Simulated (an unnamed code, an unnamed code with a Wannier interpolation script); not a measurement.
# La2O3 (P-3m1): quasiparticle bands by Wannier interpolation

Wanted: quasiparticle gap and band widths of La2O3 (P-3m1) over the whole zone.

Method: LDA, Wannier functions and G0W0, plane waves, PAW, in the unnamed code.

## (1) Starting point

It takes space group P-3m1 (No. 164, trigonal). The conventional cell has a = 3.931 Å, b = 3.931 Å, c = 6.112 Å, α = 90.00°, β = 90.00°, γ = 120.00°. La has 7 O at 2.36 to 2.72 Å nearest. O has 4 La at 2.36 to 2.44 Å nearest. O has 6 La at 2.72 Å nearest. Farther neighbours and most contacts between anions are not listed.

Coordinates:

```cif
data_structure
_symmetry_space_group_name_H-M 'P 1'
_symmetry_Int_Tables_number 1
_cell_length_a 3.9308
_cell_length_b 3.9308
_cell_length_c 6.1120
_cell_angle_alpha 90.000
_cell_angle_beta 90.000
_cell_angle_gamma 120.000
_cell_volume 81.78
loop_
_atom_site_label
_atom_site_type_symbol
_atom_site_fract_x
_atom_site_fract_y
_atom_site_fract_z
_atom_site_occupancy
La1 La 0.66667 0.33333 0.75376 1
La2 La 0.33333 0.66667 0.24624 1
O3 O 0.66667 0.33333 0.35411 1
O4 O 0.33333 0.66667 0.64589 1
O5 O 0.00000 0.00000 0.00000 1
```

The cell and positions are those that the Materials Project relaxed with its own functionals (PBE, PBE+U or r2SCAN), kept fixed. At the settings of the band run the largest force is still 0.17 eV/Å. Spin-orbit coupling is left out unless a step names it. The default PAW set here is soft_2. Its files were made with PBE.

## (2) LDA bands

Levels along a band path, at the cheap level, show where the edges lie and whether the meshes to come will hold them.

This step: DFT, LDA, plane waves, PAW.

input.yaml reads:

```yaml
crystal:
  lattice:
    - [3.930777878, 0.0, 0.0]
    - [-1.965388939, 3.404153499, 0.0]
    - [0.0, 0.0, 6.11195352]
  atoms:
    - { symbol: La, position: [0.66666667, 0.33333333, 0.75376432] }
    - { symbol: La, position: [0.33333333, 0.66666667, 0.24623568] }
    - { symbol: O, position: [0.66666667, 0.33333333, 0.35410935] }
    - { symbol: O, position: [0.33333333, 0.66666667, 0.64589065] }
    - { symbol: O, position: [0.0, 0.0, 0.0] }
kpoints:
  mp_grid: { grid: [6, 6, 4] }
  band_path:
    path:
      - [[0.0, 0.0, 0.0], [0.5, 0.0, 0.0], [0.33333333, 0.33333333, 0.0], [0.0, 0.0, 0.0], [0.0, 0.0, 0.5], [0.5, 0.0, 0.5], [0.33333333, 0.33333333, 0.5], [0.0, 0.0, 0.5]]
      - [[0.5, 0.0, 0.5], [0.5, 0.0, 0.0]]
      - [[0.33333333, 0.33333333, 0.5], [0.33333333, 0.33333333, 0.0]]
    npoints: 10
hamiltonian:
  xc: lda
scf:
  occupations: { method: fermi_dirac, width: 0.02 }
  n_extra_bands: 43
output:
  eigenvalues: true
  forces: true
  stress: true
  fatbands: true
  write_density: true
  write_potential: true
  elf: true
  volumetric_format: npy
```

Command:

```bash
$ dft run input.yaml --threads 3 --pin off --max-ram 55296MiB --backend cuda --events-out ev --progress --plain --runs-dir out --devices 1 --max-vram 18GiB  # rebuilt from the run's record
```

Numbers of over 12 decimals in the logs are rounded to 6 here.

The log of the run:

```text
La: projections on atomic orbitals take those of the free atom [Kr 4d10] 4f0 5s2 5p6 5d1 6s2, of charge +0.00 (hamiltonian.pseudopotentials.projection_atoms); the dataset's partial waves leave at most 1.9e-5 of an orbital's norm unspanned inside its sphere
scf.n_extra_bands = 43 over 20 filled bands (N_el = 40.0): the run solves 63 bands
GPUs: using 1 of 1 available (devices: 1).
Engine: dft, x86_64-unknown-linux-gnu
Pseudopotentials: kind: paw
Pseudopotential: La, paw, valence charge 11, recommended cutoff 420 eV (normal), La.paw
Pseudopotential: O, paw, valence charge 6, recommended cutoff 420 eV (normal), O.paw
Functional definition: SPW92
  exchange = slater_x
  correlation = pw_c
device memory: the entry about to start is reckoned to put 2.0 GiB on a device that reports 34.9 GiB free (of which the cap on the GPU budget leaves the run 18.0 GiB)
GPU FFT provider: cuFFT
GPU libraries: cuBLAS 13.8.2, cuFFT 12.4.0, cuSOLVER 12.3.4
Crystal: 5 atoms, lattice volume = 81.784 Å³
Basis set: ecut = 420 eV, 1641 PW (Γ)
Bands: 63, of which v1, the nominal top of the filled ones, is band 20 counted from 1 (19 counted from 0)
Symmetry: 12 space group operations
Space group: P-3m1 (ITA 164), of the structure as read, at distance tolerance 4.3e-5 Å
k-points: 24 of 144
Non-local potential: La, projectors of the file, l = 0: 3, l = 1: 2, l = 2: 2, l = 3: 3
Non-local potential: O, projectors of the file, l = 0: 2, l = 1: 2, l = 2: 1
PAW form: soft (Blöchl's): semilocal exchange-correlation on the pseudo side does not see the compensation charge
PAW frozen core: La, regenerated for the run's functional, and the local potential with it (the file was generated under x = pbe(κ = 0.804, μ = 0.219515), c = pbe(β = 0.066725))
PAW frozen core: O, regenerated for the run's functional, and the local potential with it (the file was generated under x = pbe(κ = 0.804, μ = 0.219515), c = pbe(β = 0.066725))
PAW one-centre angular grid: La, 590 points (default); XC on 64 Gauss nodes
PAW one-centre angular grid: O, 110 points (default); XC on 64 Gauss nodes
Initial density: superposition of atomic densities (neutral atoms: chi_scale 0, normalization atom), corrected by the library's trained network
Initial wavefunctions: pseudopotential atomic-orbital guess
GPU buffer pool allocated for 32805 grid points (all kernels)
GPU transforms: local potential and band sums: pruned to the plane-wave sphere, on 25×27×45
Functional: x = slater, c = lda
SCF iter   1: F=—  HF=-13827.929796 eV  |F-HF|=—  |Δ(HF+E_count)|=         —  Δρ=1.61e-2  dr2=2.13e-1  ethr=1.77e-3  ⟨swp⟩=5.0  Hψ=5872  notcnv=0  defer=429
preconditioner: auto → Resta (q_TF=auto, 2.422 Å⁻¹)  ε∞=2.6  [insulator: Δε(μ)=3.556 eV  Ē_g=19.521 eV  σ=0.020 eV  W_gap=1.00  n_scr=22 (ndim 8)  ℏωp=24.6 eV  f_vac=0.023  D(μ)=0.00/eV (n_scr^D=0)  ε∞_Penn≈2.6]
SCF iter   2: F=—  HF=-13827.899402 eV  |F-HF|=—  |Δ(HF+E_count)|=   3.04e-2  Δρ=9.74e-3  dr2=5.68e-2  ethr=5.32e-4  ⟨swp⟩=2.9  Hψ=2227  notcnv=0  defer=936
SCF iter   3: F=—  HF=-13827.886559 eV  |F-HF|=—  |Δ(HF+E_count)|=   1.28e-2  Δρ=2.12e-3  dr2=1.96e-3  ethr=1.42e-4  ⟨swp⟩=2.1  Hψ=904  notcnv=0  defer=936
SCF iter   4: F=—  HF=-13827.886367 eV  |F-HF|=—  |Δ(HF+E_count)|=   1.93e-4  Δρ=1.35e-3  dr2=1.46e-3  ethr=4.91e-6  ⟨swp⟩=2.1  Hψ=1049  notcnv=0  defer=936
SCF iter   5: F=—  HF=-13827.886086 eV  |F-HF|=—  |Δ(HF+E_count)|=   2.80e-4  Δρ=1.52e-4  dr2=1.76e-5  ethr=3.65e-6  ⟨swp⟩=2.0  Hψ=790  notcnv=0  defer=936
SCF iter   6: F=—  HF=-13827.886114 eV  |F-HF|=—  |Δ(HF+E_count)|=   2.77e-5  Δρ=5.94e-5  dr2=2.73e-6  ethr=4.41e-8  ⟨swp⟩=2.9  Hψ=1984  notcnv=0  defer=936
SCF iter   7: F=-13827.886114 eV  HF=-13827.886114 eV  |F-HF|=7.37e-9  |Δ(HF+E_count)|=   4.65e-8  Δρ=9.95e-6  dr2=6.24e-8  ethr=2.50e-10  ⟨swp⟩=18.5  Hψ=15538  notcnv=0
SCF 1 converged in 7 iterations: F = -13827.886114 eV  dr2 = 6.24e-8
[...]
device memory: the entry about to start is reckoned to put 5.7 GiB on a device that reports 34.9 GiB free (of which the cap on the GPU budget leaves the run 18.0 GiB)
NSCF: frozen V_eff on 93 k-points, pencils in batches of 32, up to order 280
SCF converged after 7 iterations
Free energy (F): -13827.886114 eV
Harris-Foulkes:  -13827.886114 eV  (|F-HF|=7.37e-9)
Internal energy: -13827.886114 eV  (E = F + TS)
E sigma→0 (E₀):  -13827.886114 eV
Fermi energy:    11.192633 eV
--- Per-component energies (eV) ---
  E_band       = -18.818419
  E_kinetic    = 907.397239
  E_local      = -1537.236613  (includes V_loc(G=0)·N_el)
  E_nonlocal   = 349.756732
  E_hartree    = 542.186573
  E_xc         = -496.557601
  E_vxc        = -577.548669  (∫ρ·V_xc dr)
  E_paw        = -10929.933510  (= ΣΔE_a)
  E_vpaw       = -245.564510  (= ΣTr[D̂ρ^β])
  E_aug_tail   = 0.007316  (compensation charges beyond the density's cutoff)
  E_ewald      = -2664.442448
  E_core_change = 0.936197  (= ΣΔE_core)
  E_smearing   = -0.000000  (= −TS)
  E_closure    = 0.000000  (closes the sum)
  Σ components = -13827.886114   (vs F -13827.886114, Δ=0.00e0)
--- Forces (eV/Å), atoms counted from 1 ---
  atom   1  La    -0.00000000    -0.00000000    -0.16995715
  atom   2  La     0.00000000     0.00000000     0.16995715
  atom   3  O      0.00000000     0.00000000     0.01618974
  atom   4  O      0.00000000    -0.00000000    -0.01618974
  atom   5  O      0.00000000     0.00000000     0.00000000
  max |Σ_I F_I| component: 3.64e-17 eV/Å
--- Stress (GPa, compression-positive) ---
       -6.527838      -0.000000      -0.000000
       -0.000000      -6.527838      -0.000000
       -0.000000       0.000000      -5.934924
  P = ⅓ Tr σ = -6.3302 GPa (-63.302 kbar)
--- Band table (eV; the first three rows and the last of 24) ---
  k-point 0: bands = [... 16 lower, 7.6129, 8.9237, 8.9237, 9.1941, 13.4488, 13.8237, 13.8237, 14.3511, ... 39 higher]
  k-point 1: bands = [... 16 lower, 7.9937, 8.8841, 8.9704, 8.9704, 13.6169, 13.8900, 13.8900, 14.3917, ... 39 higher]
  k-point 2: bands = [... 16 lower, 8.2891, 8.4905, 9.0235, 9.0235, 13.8736, 13.9505, 13.9505, 14.1694, ... 39 higher]
  k-point 23: bands = [... 16 lower, 8.7315, 9.0370, 9.0370, 9.1115, 13.4414, 14.0688, 14.1391, 14.1391, ... 39 higher]
```

It took 11 s on 1 × NVIDIA H100 80GB HBM3 (shared by 4 runs) with 3 threads of AMD EPYC 7R13 (Zen 3), shared host; peak memory 1 GiB; 8.3 s of CPU time.

This step gave:

- pressure: -6.330 GPa
- filled bands: 20
- gap: 3.733 eV
- valence top at: L
- conduction bottom at: K
- least direct gap: 3.824 eV

The gap is indirect, with the least direct gap 0.09 eV higher. The pressure of -6 GPa says that this functional would shrink the cell; it is kept.

Valence density in the ac plane at fractional y = 0.333, with atoms of La and O within 0.2 Å of it. It is the smooth field of the valence electrons, not physical close to the nuclei.

Ten steps, logarithmic in the rise over the least value, from '0' (0.0 e/Å³) to '9' (6.9 e/Å³), each cell a mean:
```
12221112333211
11111124555432
11111245666653
21111356666654
21112456666664
22222456666664
22222356666654
22222235666543
11111123444421
01110112333311
00000123455421
10000135787642
11111246899753
22222347999853
23333346898743
33443234566532
23333222343322
22332111111111
12222100000000
12221100000000
12222100000001
```
Columns run along a (3.9 Å), rows up along c (6.1 Å). Atoms in or near the plane, at fractional coordinates: La at (0.67, 0.75), O at (0.67, 0.35).

Electrostatic potential energy in the ac plane at fractional y = 0.333, with atoms of La and O within 0.2 Å of it. With pseudopotentials it is smooth inside the atoms' cores, unlike the true potential.

Ten even steps from '_' (-35 eV) to '@' (14 eV), each cell a mean:
```
@@@@@@@@@@@@@@%%%%####%%%%@@
@@@@@@@@@@@@%%##++++++**%%%%
@@@@@@@@@@%%**--..____::++##
%%@@@@@@@@##++____..____--**
%%@@@@@@@@##--__::**==__::**
%%@@@@@@@@##==__..++--__::**
@@@@@@@@@@%%++..________==##
@@@@@@@@@@%%##==::..::==**%%
@@@@@@@@@@@@%%##******##%%@@
@@@@@@@@@@@@@@@@%%%%%%@@@@@@
@@@@@@@@@@@@@@@@@@%%%%@@@@@@
@@@@@@@@@@@@@@%%++--==##@@@@
@@@@%%%%@@@@@@**..____==@@@@
%%%%%%%%%%@@@@++..____--%%@@
%%######%%%%@@##--..::++@@@@
%%########%%@@@@%%**##@@@@@@
%%######%%%%@@@@@@@@@@@@@@@@
%%%%%%%%%%@@@@@@@@@@@@@@@@@@
@@@@@@@@@@@@@@@@@@@@@@@@@@@@
@@@@@@@@@@@@@@@@@@@@@@@@@@@@
@@@@@@@@@@@@@@@@@@@@@@@@@@@@
```
Columns run along a (3.9 Å; values clipped at the 3rd and 97th percentile), rows up along c (6.1 Å). Atoms in or near the plane, at fractional coordinates: La at (0.67, 0.75), O at (0.67, 0.35).

## (3) Wannier functions (La:4f O:2p) on 12×12×8

Localised functions give a small Hamiltonian that interpolates between mesh points at no cost.

This step: maximally localised Wannier functions, LDA, plane waves, PAW.

input.yaml, the sections that differ from step 2:

```yaml
kpoints:
  mp_grid: { grid: [6, 6, 4] }
scf:
  occupations: { method: fixed }
  n_extra_bands: 43
output:
  wannier:
    kmesh: [12, 12, 8]
    projections: [{ species: La, l: f, shell: 4 }, { species: O, l: p, shell: 2 }]
    minimise: true
    write_hr: true
    seedname: w
    conv_tol: 1.0e-07
    max_iter: 4000
    disentanglement:
      window: [6.12, 17.75]
      frozen_window: [6.12, 14.75]
      conv_tol: 1.0e-08
# crystal, hamiltonian: as in step 2
```

The log of the run:

```text
[...]
GPUs: using 1 of 1 available (devices: 1).
[...]
GPU FFT provider: cuFFT
GPU libraries: cuBLAS 13.8.2, cuFFT 12.4.0, cuSOLVER 12.3.4
Crystal: 5 atoms, lattice volume = 81.784 Å³
Basis set: ecut = 420 eV, 1641 PW (Γ)
Bands: 63, of which v1, the nominal top of the filled ones, is band 20 counted from 1 (19 counted from 0)
Symmetry: 12 space group operations
[...]
k-points: 24 of 144
[...]
GPU buffer pool allocated for 32805 grid points (all kernels)
[...]
SCF iter   1: F=—  HF=-13827.930477 eV  |F-HF|=—  |Δ(HF+E_count)|=         —  Δρ=1.61e-2  dr2=2.12e-1  ethr=1.77e-3  ⟨swp⟩=4.0  Hψ=4750  notcnv=0  defer=921
[...]
SCF iter   7: F=-13827.886114 eV  HF=-13827.886114 eV  |F-HF|=1.46e-8  |Δ(HF+E_count)|=   2.78e-8  Δρ=7.79e-6  dr2=4.00e-8  ethr=2.50e-10  ⟨swp⟩=12.1  Hψ=11942  notcnv=0
SCF 1 converged in 7 iterations: F = -13827.886114 eV  dr2 = 4.00e-8
[...]
NSCF: frozen V_eff on 24 k-points, pencils in batches of 32, up to order 252
the band table was solved once the SCF had ended and its energy, with any forces and stress, was formed, with the checks that follow a solve (5677 applications of the Hamiltonian). They found nothing against the state; the energy, forces and stress were not computed again (output.eigenvalues in the input reference)
[...]
the Wannier pass solved 134 of the 1152 points of its mesh, and has the states at the others by symmetry: states obtained by the crystal's operations at points that were solved too leave a residual of 2.00e-13 eV (read by the count's bands and the next), within 1.11e-5 eV
SCF converged after 7 iterations
Free energy (F): -13827.886114 eV
[...]
Internal energy: -13827.886114 eV  (E = F + TS)
E sigma→0 (E₀):  -13827.886114 eV
Fermi energy:    9.317329 eV
[...]
--- Band table (eV; the first three rows and the last of 24) ---
  k-point 0: bands = [... 16 lower, 7.6129, 8.9238, 8.9238, 9.1941, 13.4488, 13.8237, 13.8237, 14.3511, ... 39 higher]
  k-point 1: bands = [... 16 lower, 7.9938, 8.8841, 8.9705, 8.9705, 13.6169, 13.8899, 13.8899, 14.3916, ... 39 higher]
  k-point 2: bands = [... 16 lower, 8.2891, 8.4905, 9.0235, 9.0235, 13.8736, 13.9504, 13.9504, 14.1694, ... 39 higher]
  k-point 23: bands = [... 16 lower, 8.7315, 9.0370, 9.0370, 9.1115, 13.4414, 14.0688, 14.1390, 14.1390, ... 39 higher]
Wannier search: line search 1 of at most 4000: gauge-dependent spread (as the search counts it) 8.7265032 Å², largest recent change 2.5e0 Å² and fall left 1.1e-2 Å² against conv_tol 1.0e-7 Å², 0 stops escaped
WARN: <dir> 492 periodic images of 492 elements of H(R) lie 4.88e-4 to 1.95e-3 Å beyond their element's nearest image, near the 9.77e-4 Å window within which an element is shared among its images; whether they share it moves the interpolated H(k) by 1.2e-3 eV (Frobenius norm, root mean square over the Brillouin zone); at the model's own mesh points H(k) does not change
```

Elapsed: 38 s, on 1 × NVIDIA H100 80GB HBM3 (shared by 4 runs) with 3 threads; peak memory 1.8 GiB; 44 s of CPU time.

Numbers from this step:

```yaml
gauge_invariant_spread: 42.00 Å²
diagonal_spread: 0.4523 Å²
off_diagonal_spread: 7.509 Å²
total_spread: 49.96 Å²
least_projectability: 0.07447
localisation_steps: 52
disentanglement_steps: 314
r_m_s_interpolation_error: 7.50e-4 eV
r_m_s_error_near_the_gap: 8.19e-4 eV
```

Near the gap the model misses directly solved bands by 0.8 meV r.m.s. and by 10 meV at most in the window tested. This tests the starting bands, not the corrections carried with them.

Wannier functions, by row:

| function | x (Å) | y (Å) | z (Å) | spread (Å²) | nearest atom | distance (Å) |
| --- | --- | --- | --- | --- | --- | --- |
| 1 | 1.755 | 1.256 | 4.931 | 2.943 | La1 | 0.405 |
| 2 | 2.176 | 1.256 | 4.931 | 2.943 | La1 | 0.405 |
| 3 | 1.965 | 0.892 | 4.931 | 2.943 | La1 | 0.405 |
| 4 | 1.758 | 1.015 | 4.492 | 2.675 | La1 | 0.265 |
| 5 | 2.173 | 1.015 | 4.493 | 2.676 | La1 | 0.265 |
| 6 | 1.966 | 1.135 | 4.608 | 1.115 | La1 | 0.002 |
| 7 | 1.965 | 1.374 | 4.493 | 2.676 | La1 | 0.265 |
| 8 | -0.21 | 2.148 | 1.181 | 2.943 | La2 | 0.405 |
| 9 | 0.21 | 2.148 | 1.181 | 2.943 | La2 | 0.405 |
| 10 | 0 | 2.512 | 1.181 | 2.943 | La2 | 0.405 |
| 11 | 0.207 | 2.389 | 1.62 | 2.675 | La2 | 0.265 |
| 12 | -0.207 | 2.389 | 1.619 | 2.676 | La2 | 0.265 |
| 13 | 0 | 2.269 | 1.503 | 1.115 | La2 | 0.002 |
| 14 | 0 | 2.03 | 1.619 | 2.676 | La2 | 0.265 |
| 15 | 1.983 | 1.145 | 2.276 | 1.574 | O3 | 0.114 |
| 16 | 1.91 | 1.209 | 2.113 | 1.627 | O3 | 0.106 |
| 17 | 2.002 | 1.049 | 2.113 | 1.627 | O3 | 0.106 |
| 18 | -0.018 | 2.259 | 3.835 | 1.574 | O4 | 0.114 |
| 19 | 0.056 | 2.195 | 3.999 | 1.627 | O4 | 0.106 |
| 20 | -0.037 | 2.355 | 3.999 | 1.627 | O4 | 0.106 |
| 21 | 0 | 0 | 0 | 1.454 | O5 | 0 |
| 22 | 0 | 0 | 0 | 1.454 | O5 | 0 |
| 23 | 0 | 0 | 0 | 1.454 | O5 | 0 |

Frozen up to 5.43 eV; above it the model need not follow the bands. Electronic bands along the path, in eV, zero at the valence-band top:

| point | band 17 | band 18 | band 19 | band 20 | band 21 | band 22 | band 23 | band 24 |
| --- | --- | --- | --- | --- | --- | --- | --- | --- |
| Γ | -1.70 | -0.39 | -0.39 | -0.12 | 4.13 | 4.51 | 4.51 | 5.03 |
| halfway | -1.01 | -0.90 | -0.38 | -0.24 | 4.09 | 4.57 | 4.85 | 5.15 |
| M | -0.73 | -0.64 | -0.42 | -0.30 | 3.75 | 4.59 | 5.06 | 5.10 |
| halfway | -0.82 | -0.67 | -0.48 | -0.32 | 3.80 | 4.52 | 4.90 | 4.98 |
| K | -0.84 | -0.84 | -0.81 | -0.09 | 3.73 | 4.64 | 4.64 | 4.89 |
| halfway | -0.93 | -0.81 | -0.57 | -0.18 | 4.08 | 4.49 | 4.90 | 5.08 |
| Γ | -1.70 | -0.39 | -0.39 | -0.12 | 4.13 | 4.51 | 4.51 | 5.03 |
| halfway | -1.32 | -0.43 | -0.35 | -0.35 | 4.30 | 4.57 | 4.57 | 5.07 |
| A | -1.03 | -0.83 | -0.29 | -0.29 | 4.56 | 4.63 | 4.63 | 4.85 |
| halfway | -1.28 | -0.55 | -0.32 | -0.11 | 4.33 | 4.73 | 4.80 | 4.95 |
| L | -0.96 | -0.73 | -0.36 | 0.00 | 4.30 | 4.49 | 4.94 | 5.09 |
| halfway | -0.85 | -0.61 | -0.17 | -0.07 | 4.31 | 4.45 | 4.92 | 5.01 |
| H | -0.59 | -0.28 | -0.28 | -0.21 | 4.12 | 4.75 | 4.82 | 4.82 |
| halfway | -1.07 | -0.59 | -0.27 | -0.10 | 4.41 | 4.61 | 4.80 | 5.01 |
| A | -1.03 | -0.83 | -0.29 | -0.29 | 4.56 | 4.63 | 4.63 | 4.85 |
| jump to L | -0.96 | -0.73 | -0.36 | 0.00 | 4.30 | 4.49 | 4.94 | 5.09 |
| halfway | -0.85 | -0.56 | -0.38 | -0.20 | 3.98 | 4.59 | 4.99 | 5.11 |
| M | -0.73 | -0.64 | -0.42 | -0.30 | 3.75 | 4.59 | 5.06 | 5.10 |
| jump to H | -0.59 | -0.28 | -0.28 | -0.21 | 4.12 | 4.75 | 4.82 | 4.82 |
| halfway | -0.71 | -0.49 | -0.49 | -0.14 | 3.90 | 4.75 | 4.75 | 4.85 |
| K | -0.84 | -0.84 | -0.81 | -0.09 | 3.73 | 4.64 | 4.64 | 4.89 |

The same for Kohn-Sham, solved directly:

| point | band 17 | band 18 | band 19 | band 20 | band 21 | band 22 | band 23 | band 24 |
| --- | --- | --- | --- | --- | --- | --- | --- | --- |
| Γ | -1.70 | -0.39 | -0.39 | -0.12 | 4.13 | 4.51 | 4.51 | 5.03 |
| M | -0.73 | -0.64 | -0.42 | -0.30 | 3.75 | 4.59 | 5.06 | 5.10 |
| K | -0.84 | -0.84 | -0.81 | -0.09 | 3.73 | 4.64 | 4.64 | 4.89 |
| Γ | -1.70 | -0.39 | -0.39 | -0.12 | 4.13 | 4.51 | 4.51 | 5.03 |
| A | -1.03 | -0.83 | -0.29 | -0.29 | 4.56 | 4.63 | 4.63 | 4.85 |
| L | -0.96 | -0.73 | -0.36 | 0.00 | 4.30 | 4.49 | 4.94 | 5.09 |
| H | -0.59 | -0.28 | -0.28 | -0.21 | 4.12 | 4.75 | 4.82 | 4.82 |
| A | -1.03 | -0.83 | -0.29 | -0.29 | 4.56 | 4.63 | 4.63 | 4.85 |
| L | -0.96 | -0.73 | -0.36 | 0.00 | 4.30 | 4.49 | 4.94 | 5.09 |
| M | -0.73 | -0.64 | -0.42 | -0.30 | 3.75 | 4.59 | 5.06 | 5.10 |
| H | -0.59 | -0.28 | -0.28 | -0.21 | 4.12 | 4.75 | 4.82 | 4.82 |
| K | -0.84 | -0.84 | -0.81 | -0.09 | 3.73 | 4.64 | 4.64 | 4.89 |

(Part 1 of 2 ends here.)

[Paths, hosts, dates, memory and timing lines, banners, echoed tables and standing remarks are left out of the program output.]

[Logs are printed without paths, hosts, clocks, repeated set-up lines and the standing remarks that a program may print on its own settings, such as how far it seeks lower states.]

[Runs of the session that timed out or met a known fault of the program may be left out.]

[Hosts, paths, dates, database ids (printed as entryN), source tags and the programs' standing remarks are cut or masked in the printed files.]
